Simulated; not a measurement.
# Scatterers in a linear Al chain, part 3 of 5

Aim: how strongly do single defects scatter electrons in this chain?

DFT PBE, plane waves, PAW; relaxation of a chain's period (the session's first sound run).

So far. Step 2 (Relaxation of atoms and period): The cell's length comes to 2.415 Å with no moment. Step 3 (The perfect wire): At the computed energy nearest the Fermi level there are 2 channels a spin, and the thermal average gives 2.00 G₀.

### Step 4. Relaxing the junction (continued)

Level of this step: DFT PBE, plane waves, PAW; relaxation of a junction in a chain, ends held.

Step by step:

```
step  energy less that of the first step (eV)  largest force component (eV/Å)
   1                                   0.0000                          3.9217
   2                                  -0.5623                          1.6399
   3                                  -0.7919                          0.9929
   4                                  -0.8888                          0.3491
   5                                  -0.9533                          0.3693
   6                                  -1.0762                          0.3894
   7                                  -1.1636                          0.3120
   8                                  -1.2074                          0.2098
   9                                  -1.2119                          0.3068
  10                                  -1.2223                          0.1662
  11                                  -1.2239                          0.1440
  12                                  -1.2250                          0.0511
  13                                  -1.2267                          0.0155
```

The run keeps the 2 symmetry operations that it works with, so distortions that break them were not tested.

The atoms that moved most (Å):

```
atom     dx      dy      dz  length
 Al5  0.000  -0.713  -0.038   0.714
 Al8  0.000   0.635   0.047   0.637
Al10  0.000   0.562   0.036   0.563
 O15  0.000   0.560   0.038   0.561
Al11  0.000  -0.504  -0.084   0.511
 Al9  0.000  -0.369   0.110   0.385
 H16  0.000   0.075   0.374   0.382
 Al6  0.000   0.208  -0.105   0.233
```

Final coordinates:

```cif
data_structure
_symmetry_space_group_name_H-M 'P 1'
_symmetry_Int_Tables_number 1
_cell_length_a 7.5000
_cell_length_b 7.5000
_cell_length_c 33.8127
_cell_angle_alpha 90.000
_cell_angle_beta 90.000
_cell_angle_gamma 90.000
_cell_volume 1901.96
loop_
_atom_site_label
_atom_site_type_symbol
_atom_site_fract_x
_atom_site_fract_y
_atom_site_fract_z
_atom_site_occupancy
Al1 Al 0.50000 0.50000 0.00000 1
Al2 Al 0.50000 0.50000 0.07143 1
Al3 Al 0.50000 0.50000 0.14286 1
Al4 Al 0.50000 0.50000 0.21429 1
Al5 Al 0.50000 0.40491 0.28459 1
Al6 Al 0.50000 0.52777 0.35402 1
Al7 Al 0.50000 0.47551 0.42706 1
Al8 Al 0.50000 0.58469 0.50140 1
Al9 Al 0.50000 0.45076 0.57468 1
Al10 Al 0.50000 0.57497 0.64393 1
Al11 Al 0.50000 0.43287 0.71179 1
Al12 Al 0.50000 0.50000 0.78571 1
Al13 Al 0.50000 0.50000 0.85714 1
Al14 Al 0.50000 0.50000 0.92857 1
O15 O 0.50000 0.81648 0.50112 1
H16 H 0.50000 0.88123 0.52585 1
```

This step gave:

| Item | Value |
| --- | --- |
| energy at zero smearing | -8083.2443 eV |
| total moment | -0.9751 μB |
| absolute moment | 7.004 μB |

Site moment by atom:

```
atom  site moment (μB)
 Al1             0.092
 Al2            -0.110
 Al3            -0.094
 Al4             0.102
 Al5             0.107
 Al6            -0.131
 Al7            -0.159
 Al8            -0.003
 Al9             0.090
Al10             0.083
Al11            -0.034
Al12            -0.145
Al13            -0.091
Al14             0.113
 O15            -0.001
 H16            -0.001
```

The largest force component on a free atom ends at 0.015 eV/Å, under the limit of 0.03. O ends nearest to H at 0.97 Å and Al at 1.74 Å. 4 atoms of the wire itself, hydrogen apart, moved by over 0.45 Å, up to 0.71 Å.

### Step 5. Transmission, 16 atoms, spin collinear, defect OH placed at the side, top site

This step: DFT PBE, plane waves, PAW; transmission of a junction in a chain.

The cell is now read as a scatterer between two semi-infinite leads, named by two sites one period apart. The scattering states in its self-consistent potential are matched to the leads' states at each energy. One point across is taken, as for a wire in vacuum.

input.yaml

```yaml
crystal:
  lattice:
    - [7.5, 0.0, 0.0]
    - [0.0, 7.5, 0.0]
    - [0.0, 0.0, 33.8126999044]
  atoms:
    - { symbol: Al, position: [0.5, 0.5, 0.0] }
    - { symbol: Al, position: [0.5, 0.5, 0.071428571] }
    - { symbol: Al, position: [0.5, 0.5, 0.142857143] }
    - { symbol: Al, position: [0.5, 0.5, 0.214285714] }
    - { symbol: Al, position: [0.5, 0.4049117174, 0.2845916764], spin: 0.32 }
    - { symbol: Al, position: [0.5, 0.5277683283, 0.3540228078], spin: -0.39 }
    - { symbol: Al, position: [0.5, 0.475506785, 0.427057614], spin: -0.48 }
    - { symbol: Al, position: [0.5, 0.584689085, 0.501400307] }
    - { symbol: Al, position: [0.5, 0.4507648792, 0.5746752749], spin: 0.27 }
    - { symbol: Al, position: [0.5, 0.5749705446, 0.6439289804], spin: 0.25 }
    - { symbol: Al, position: [0.5, 0.4328657304, 0.7117869706], spin: -0.1 }
    - { symbol: Al, position: [0.5, 0.5, 0.785714286] }
    - { symbol: Al, position: [0.5, 0.5, 0.857142857] }
    - { symbol: Al, position: [0.5, 0.5, 0.928571429] }
    - { symbol: O, position: [0.5, 0.8164803772, 0.5011156454] }
    - { symbol: H, position: [0.5, 0.8812253021, 0.5258546328] }
magnetization:
  spin_polarized: true
kpoints:
  mp_grid: { grid: [1, 1, 4] }
scf:
  occupations: { method: fermi_dirac, width: 0.05 }
hamiltonian:
  xc: pbe
output:
  transmission:
    e_range: [-2, 2]
    de: 0.035
    kmesh: [1, 1]
    reduced_basis: true
    leads: [[13, 0]]
  dos: { projected: true, e_range: [-4, 3] }
  write_potential: true
  write_density: true
  volumetric_format: npy
  elf: true
```

Command:

```console
dft run input.yaml --threads 4 --pin off --max-ram 8192MiB --backend cpu --events-out ev --progress --plain --runs-dir out
```

Numbers of over 12 decimals in the logs are rounded to 6 here.

The program printed:

```text
[...]
Crystal: 16 atoms, lattice volume = 1901.964 Å³
Basis set: ecut = 420 eV, 37217 PW (Γ)
Bands: 42, of which v1, the nominal top of the filled ones, is band 25 counted from 1 (24 counted from 0)
Symmetry: 2 space group operations
[...]
k-points: 3 of 4 (time reversal used)
[...]
Starting moments: Σ|m| = 1.81 μB on 6 of 16 sites
[...]
SCF iter   1: F=—  HF=-8087.602895 eV  |F-HF|=—  |Δ(HF+E_count)|=         —  Δρ=1.22e-2 (↑1.21e-2 ↓1.22e-2)  dr2=1.83e1  dr2_m=1.14e-2  M=-0.153 μB ∫|m|=1.448 μB  β_m=0.30  ethr=3.10e-3  ⟨swp⟩=11.2  Hψ=1526  notcnv=0
[...]
SCF iter  31: F=-8083.254930 eV  HF=-8083.254930 eV  |F-HF|=1.23e-9  |Δ(HF+E_count)|=   6.60e-8  Δρ=2.16e-7 (↑2.05e-7 ↓2.16e-7)  dr2=3.15e-9  dr2_m=6.67e-10  M=-0.976 μB ∫|m|=6.982 μB  ethr=4.08e-11  ⟨swp⟩=5.3  Hψ=712  notcnv=0
SCF 1 converged in 31 iterations: F = -8083.254930 eV  dr2 = 3.15e-9
[...]
transmission: 84 of 504 steps passed
transmission: 126 of 504 steps passed
[...]
transmission: 504 of 504 steps passed
WARN: The output density's exchange-correlation potential varies sharply where the density is thin. Do not read a vacuum level from v_tot or v_xc, or from such a field of the output density. On a cell that repeats whose density bears no net charge and no dipole along the vacuum's axis use v_es (v_loc + v_h of the components); under efield.dipole_correction with no amplitude use v_es + v_field, which holds any externa [...]
SCF converged after 31 iterations
Magnetization: -0.9756 μB (24.0122 up, 24.9878 down)
Absolute magnetization: 7.0027 μB (∫|ρ↑−ρ↓|, with the PAW one-centre terms)
[...]
Per-site moments (μB) at R_I (Å): [(0.091764, 0.996267), (-0.109483, 0.996267), (-0.094498, 0.996267), (0.101898, 0.996267), (0.107493, 1.023785), (-0.130897, 1.031422), (-0.159353, 1.031422), (-0.00293859, 0.717115), (0.089474, 1.039559), (0.083347, 1.039559), (-0.033801, 1.043589), (-0.144884, 0.996267), (-0.091291, 0.996267), (0.112956, 0.996267), (-0.000864968, 0.398978), (-0.000664403, 0.398978)]
Free energy (F): -8083.254930 eV
[...]
Internal energy: -8083.233661 eV  (E = F + TS)
E sigma→0 (E₀):  -8083.244296 eV
Entropy (-TS):   -0.021269 eV (-1.329 meV/atom)
Fermi energy:    -2.343448 eV
[...]
--- Band table (eV; the first three rows and the last of 6) ---
  k-point 0 ↑: bands = [... 21 lower, -2.6844, -2.6475, -2.6098, -2.1009, -2.0610, -2.0159, -1.9638, -1.6667, ... 13 higher]
  k-point 1 ↑: bands = [... 21 lower, -2.6763, -2.6543, -2.6027, -2.1316, -2.0903, -1.9737, -1.9047, -1.7013, ... 13 higher]
  k-point 2 ↑: bands = [... 21 lower, -2.6693, -2.6598, -2.5969, -2.1520, -2.1090, -1.9369, -1.8212, -1.7498, ... 13 higher]
  k-point 2 ↓: bands = [... 21 lower, -2.7018, -2.6996, -2.6191, -2.5468, -2.1346, -2.0549, -1.8920, -1.8405, ... 13 higher]
--- Transmission ---
  basis      : 497 plane waves across, 42 finite elements along
  points     : 1, standing for a mesh of 1 x 1
  unconverged: the k-mesh may be too coarse, since an axis without vacuum has one point: set a kmesh with more there, and mesh_tolerance
[...]
crystal 0  : Al1, at the sites [13, 0], period 2.4152 Å, over 16.91 Å; its Hamiltonian steps by up to 457.3 meV: too much for a lead, lay more layers or, if its atoms are ordered, name the step of that order
[...]
filled         : 118.9 meV under the level at which it is neutral
    channels       : 2.000000e0 up, 1.000000e0 down
[...]
junction   : crystal 0 to crystal 0, 0.51 to 31.91 Å
    transmission   : 3.041282e-3 up, 4.551370e-5 down
    error estimate : 5.522894e-7 up, 1.951158e-8 down from the reduction of the transverse basis, at the most 1.158258e-3 at -0.530000 eV
    conductance    : 3.5965e11 S/m² at 300 K (3.6090e11 on every other energy)
    error estimate : 0.3 % from the energy spacing and 0.0 % from band edges of the leads and from resonances (wavevectors taken as independent; lower de), 0.0 % from the reduction of the transverse basis, 1511.2 % from the steps of its leads' Hamiltonians or their offsets (lay more layers), 965.4 % from the distance to neutral
    resistance     : 2.7753e0 Ω µm² beyond half of each lead's own
```

Wall time 79 s (4 threads of Arm Neoverse V1, shared host); peak memory 2.2 GiB.

This step gave:

| Quantity | Value |
| --- | --- |
| total moment | -0.9756 μB |
| absolute moment | 7.003 μB |
| transmission at the energy nearest the Fermi level, spin up | 0.003041 |
| transmission at the energy nearest the Fermi level, spin down | 4.55e-5 |
| channels at the energy nearest the Fermi level, spin up | 2 |
| channels at the energy nearest the Fermi level, spin down | 1 |
| step of the lead's Hamiltonian | 457.3 meV |
| conductance of the junction | 0.002611 G₀ |

Transmission against energy, zero at the Fermi level:

```
energy (eV)  spin up  spin down
      -2.00    0.742      0.710
      -1.90    0.756      0.814
      -1.79    0.776      0.924
      -1.69    0.805      0.941
      -1.58    0.850      0.808
      -1.48    0.900      0.619
      -1.37        0      0.472
      -1.23        0      0.364
      -1.12        0      0.324
      -1.02        0          0
      -0.92        0          0
      -0.81        0          0
      -0.70  9.0e-10          0
      -0.60   8.4e-6          0
      -0.53    0.201          0
      -0.49  0.00307          0
      -0.39   0.0193          0
      -0.32    0.334          0
      -0.28   0.0969          0
      -0.18  0.00159          0
      -0.07  0.00179          0
      -0.01  0.00304     4.6e-5
       0.07  0.00674    0.00421
       0.17   0.0397     0.0563
       0.28    0.464      0.386
       0.38     1.26      0.706
       0.48     1.06      0.855
       0.59    0.772      0.985
       0.69    0.594       1.09
       0.80    0.706       1.08
       0.91     1.01       1.08
       1.01     1.19       1.07
       1.11     1.14       1.62
       1.22     1.10       1.63
       1.36     1.26       1.55
       1.47     1.56       1.62
       1.57     1.81       1.77
       1.68     1.87       1.96
       1.78     1.85       2.09
       1.89     1.84       2.10
       1.99     1.84       1.98
```

Open channels of the lead against energy, zero at the Fermi level:

```
energy (eV)  spin up  spin down
      -2.00        1          1
      -1.90        1          1
      -1.79        1          1
      -1.69        1          1
      -1.58        1          1
      -1.48        1          1
      -1.37        0          1
      -1.23        0          1
      -1.12        0          1
      -1.02        0          0
      -0.92        0          0
      -0.81        0          0
      -0.70        1          0
      -0.60        2          0
      -0.49        2          0
      -0.39        2          0
      -0.28        2          0
      -0.18        2          0
      -0.07        2          0
      -0.01        2          1
       0.07        2          2
       0.17        2          2
       0.28        2          2
       0.38        2          2
       0.48        3          2
       0.59        3          2
       0.69        3          2
       0.80        3          2
       0.91        3          2
       1.01        3          2
       1.11        3          3
       1.22        3          3
       1.36        3          3
       1.47        3          3
       1.57        3          3
       1.68        3          3
       1.78        3          3
       1.89        3          3
       1.99        3          3
```

Projected DOS an atom over height of the atomic layer and energy from the Fermi level. Layers: Al Al Al Al Al Al Al AlO H Al Al Al Al Al Al (hydrogen named only where alone); broadened by a Gaussian of 0.15 eV, since few k-points sample the long cell.

Values in states/eV, 22 rows by 15 columns, each cell a mean:
```
0.66 1.24 0.63 0.98 0.88 0.73 1.02 0.37 0.01 1.10 1.17 0.72 1.33 0.60 1.40
0.91 0.97 1.04 0.73 1.16 0.65 1.45 0.33 0.00 1.03 0.83 0.77 1.09 0.83 1.12
1.11 0.65 1.10 0.58 1.08 0.72 1.65 0.31 0.00 1.06 0.47 0.80 0.62 0.97 0.66
1.07 0.98 0.89 1.05 1.06 1.01 1.55 0.38 0.00 1.58 0.50 1.32 0.61 1.14 0.84
1.15 1.14 1.23 1.43 1.12 1.02 1.26 0.38 0.00 1.91 0.74 1.79 1.21 1.22 1.04
0.78 0.71 0.77 0.74 0.50 0.48 0.53 0.18 0.00 1.06 0.58 1.05 0.91 0.96 0.73
1.03 1.04 1.04 1.00 0.85 0.91 0.88 0.16 0.00 0.96 1.06 0.60 0.72 1.12 1.13
2.19 2.23 2.15 2.02 1.98 1.97 1.66 0.27 0.00 1.60 1.92 1.43 1.69 1.79 2.16
0.68 0.72 0.74 0.80 0.98 0.98 0.70 0.14 0.00 0.81 1.13 1.20 1.25 0.89 0.70
0.12 0.12 0.14 0.19 0.27 0.30 0.29 0.13 0.00 0.41 0.47 0.51 0.43 0.25 0.15
0.14 0.14 0.16 0.23 0.31 0.34 0.37 0.19 0.00 0.54 0.52 0.47 0.34 0.22 0.17
0.15 0.17 0.18 0.21 0.24 0.22 0.19 0.10 0.00 0.22 0.23 0.22 0.17 0.15 0.15
0.26 0.30 0.33 0.38 0.40 0.34 0.26 0.15 0.00 0.24 0.28 0.28 0.24 0.21 0.23
0.21 0.22 0.22 0.23 0.26 0.23 0.20 0.11 0.00 0.20 0.20 0.20 0.18 0.18 0.20
0.37 0.30 0.22 0.19 0.23 0.24 0.26 0.14 0.00 0.25 0.22 0.22 0.21 0.28 0.36
0.31 0.25 0.19 0.18 0.22 0.23 0.23 0.14 0.00 0.23 0.20 0.20 0.19 0.23 0.30
0.18 0.22 0.24 0.21 0.20 0.20 0.24 0.15 0.00 0.26 0.22 0.23 0.25 0.23 0.19
0.21 0.27 0.29 0.24 0.23 0.24 0.29 0.22 0.00 0.34 0.26 0.28 0.31 0.27 0.21
0.25 0.21 0.23 0.27 0.25 0.24 0.31 0.26 0.00 0.31 0.24 0.26 0.25 0.21 0.24
0.28 0.21 0.23 0.30 0.27 0.26 0.36 0.82 0.00 0.35 0.25 0.27 0.26 0.21 0.27
0.22 0.29 0.26 0.26 0.27 0.25 0.33 2.70 0.00 0.33 0.23 0.24 0.23 0.28 0.25
0.22 0.34 0.28 0.28 0.30 0.27 0.35 2.00 0.00 0.36 0.24 0.25 0.24 0.33 0.27
```
Columns: height of the atomic layer (Å) from 0 to 31.4 (not evenly spaced); rows upwards: energy from the Fermi level (eV) from -3.98 to 1.47.

Spin density in the cb plane at fractional x = 0.500, with atoms of Al and O and H within 0.2 Å of it.

Values in units of 1e-2 e/Å³, 11 rows by 16 columns, each cell a mean:
```
 0.0  0.0  0.0  0.0  0.0  0.0  0.0  0.0 -0.1  0.0  0.0  0.0  0.0  0.0  0.0  0.0
 0.0 -0.1 -0.3 -0.3 -0.1 -0.1  0.0  0.0 -0.1  0.0  0.0  0.1  0.1  0.0  0.0 -0.1
 0.2 -0.3 -1.5 -1.4 -0.6 -0.3 -0.2 -0.3  0.1  0.1  0.1  0.3  0.2 -0.2 -0.2 -0.3
 0.7 -0.3 -4.0 -3.6 -1.2 -1.1 -0.9 -0.1  0.1  0.3  0.3  0.6  0.4 -0.8 -0.7 -0.8
 1.7  1.0 -1.3 -1.4  0.0 -1.2 -1.0 -0.1  0.1  0.5  0.2 -0.2  0.1 -0.6 -1.1 -0.9
 1.0  0.8 -0.3  0.7  0.5 -0.2  0.6  0.2 -0.4  0.0 -0.1 -0.8  0.1  0.4 -0.2  0.4
 0.3 -0.9 -1.6 -1.6 -3.8 -2.2  0.3  0.2 -0.3  0.0  0.5  0.1  0.2  0.2 -0.6 -0.4
 3.3  0.0 -1.1 -1.5 -3.5 -2.9 -0.3  0.0 -0.1  0.2  0.9  0.4  0.1 -0.3 -2.1 -2.1
 2.5  0.4 -0.3 -0.5 -1.0 -0.8 -0.2  0.0  0.0  0.1  0.3  0.2  0.0 -0.2 -0.9 -0.9
 0.6  0.2  0.0 -0.1 -0.2 -0.1  0.0  0.0  0.0  0.0  0.0  0.0  0.0 -0.1 -0.2 -0.2
 0.1  0.0  0.0  0.0  0.0  0.0  0.0  0.0  0.0  0.0  0.0  0.0  0.0  0.0  0.0  0.0
```
Columns run along c (16.0 Å, from fractional 0.28 to 0.75 of the cell), rows up along b (7.5 Å). Atoms in or near the plane, at fractional coordinates: Al at (0.28, 0.40), Al at (0.35, 0.53), Al at (0.43, 0.48), Al at (0.50, 0.58), Al at (0.57, 0.45), Al at (0.64, 0.57), Al at (0.71, 0.43), O at (0.50, 0.82), H at (0.53, 0.88).

Valence density in the cb plane at fractional x = 0.500, with atoms of Al and O and H within 0.2 Å of it. It is the smooth field of the valence electrons, not physical close to the nuclei.

Values in e/Å³, 11 rows by 16 columns, each cell a mean:
```
0.0 0.0 0.0 0.0 0.0 0.0 0.0 0.4 0.5 0.0 0.0 0.0 0.0 0.0 0.0 0.0
0.0 0.0 0.0 0.0 0.0 0.0 0.1 3.9 1.9 0.1 0.0 0.0 0.0 0.0 0.0 0.0
0.0 0.0 0.0 0.0 0.0 0.0 0.1 2.9 1.0 0.0 0.0 0.0 0.1 0.1 0.0 0.0
0.0 0.1 0.1 0.1 0.1 0.1 0.1 0.3 0.2 0.1 0.1 0.1 0.2 0.2 0.1 0.0
0.1 0.2 0.1 0.2 0.2 0.2 0.3 0.1 0.2 0.2 0.2 0.3 0.1 0.2 0.2 0.1
0.1 0.3 0.1 0.2 0.2 0.1 0.3 0.2 0.3 0.2 0.1 0.3 0.2 0.3 0.2 0.2
0.1 0.3 0.2 0.2 0.2 0.1 0.1 0.1 0.1 0.2 0.1 0.2 0.1 0.2 0.1 0.2
0.1 0.1 0.1 0.1 0.1 0.1 0.0 0.0 0.0 0.1 0.1 0.1 0.0 0.1 0.1 0.1
0.1 0.0 0.0 0.0 0.0 0.0 0.0 0.0 0.0 0.0 0.0 0.0 0.0 0.0 0.0 0.0
0.0 0.0 0.0 0.0 0.0 0.0 0.0 0.0 0.0 0.0 0.0 0.0 0.0 0.0 0.0 0.0
0.0 0.0 0.0 0.0 0.0 0.0 0.0 0.0 0.0 0.0 0.0 0.0 0.0 0.0 0.0 0.0
```
Columns run along c (16.0 Å, from fractional 0.28 to 0.75 of the cell), rows up along b (7.5 Å). Atoms in or near the plane, at fractional coordinates: Al at (0.28, 0.40), Al at (0.35, 0.53), Al at (0.43, 0.48), Al at (0.50, 0.58), Al at (0.57, 0.45), Al at (0.64, 0.57), Al at (0.71, 0.43), O at (0.50, 0.82), H at (0.53, 0.88).

ELF in the cb plane at fractional x = 0.500, with atoms of Al and O and H within 0.2 Å of it. It is the smooth field of the valence electrons, not physical close to the nuclei.

Ten even steps from '0' (0.00) to '9' (0.98), each cell a mean:
```
00000000000000000000013555468730000000000000
00000000000000000000014788799950000123443210
00000000123443310000014787699840001367777642
22210001356666531000003784477510002678998864
45431112567888753100001577774200014789999875
67653124678998875311210257863100125789999986
78764235788888886434554212323333236888667887
78875346888546888645898611116775457884333898
38986457896242899723899931149997358993453899
17997348996261899523499971289994127996115999
28995116998203899345399986799981735998447997
69982544999636899623589875689982426987447896
78983225998645788876777643467886568986336898
67887668987533578887764211135678899875225899
46788999886322467776532100012467888874224789
35678998875211245655310000001246788753113688
13567888763100123332100000000013566542112467
12346666542000011110000000000000122210000134
00122333210000000000000000000000000000000000
00000000000000000000000222122100000000000000
```
Columns run along c (16.0 Å, from fractional 0.23 to 0.70 of the cell), rows up along b (7.5 Å). Atoms in or near the plane, at fractional coordinates: Al at (0.28, 0.40), Al at (0.35, 0.53), Al at (0.43, 0.48), Al at (0.50, 0.58), Al at (0.57, 0.45), Al at (0.64, 0.57), O at (0.50, 0.82), H at (0.53, 0.88).

By hand: the program gives 3.5965 × 10^11 S/m² over the cell's cross-section of 56.25 Å² = 5.625 × 10^-19 m², so one cell conducts 2.023 × 10^-7 S. Divided by G0 = 2e²/h = 7.748 × 10^-5 S this is 0.00261 G0, a resistance of 4943 kΩ.

The conductance is 0.00261 G₀, with 2 spin-up and 1 spin-down channels open in the lead; the transmission at the nearest energy alone would give 0.00154 G₀, so T(E) varies within the thermal window. The lead's Hamiltonian steps by 457.3 meV, which the program calls too much for a lead. The largest term of the program's error estimate is over 1000 %.

[end of part 3 of 5]

[Logs are printed without paths, hosts, clocks, repeated set-up lines and the standing remarks that a program may print on its own settings, such as how far it seeks lower states.]

[Hosts, paths, dates, database ids (printed as entryN), source tags and the programs' standing remarks are cut or masked in the printed files.]
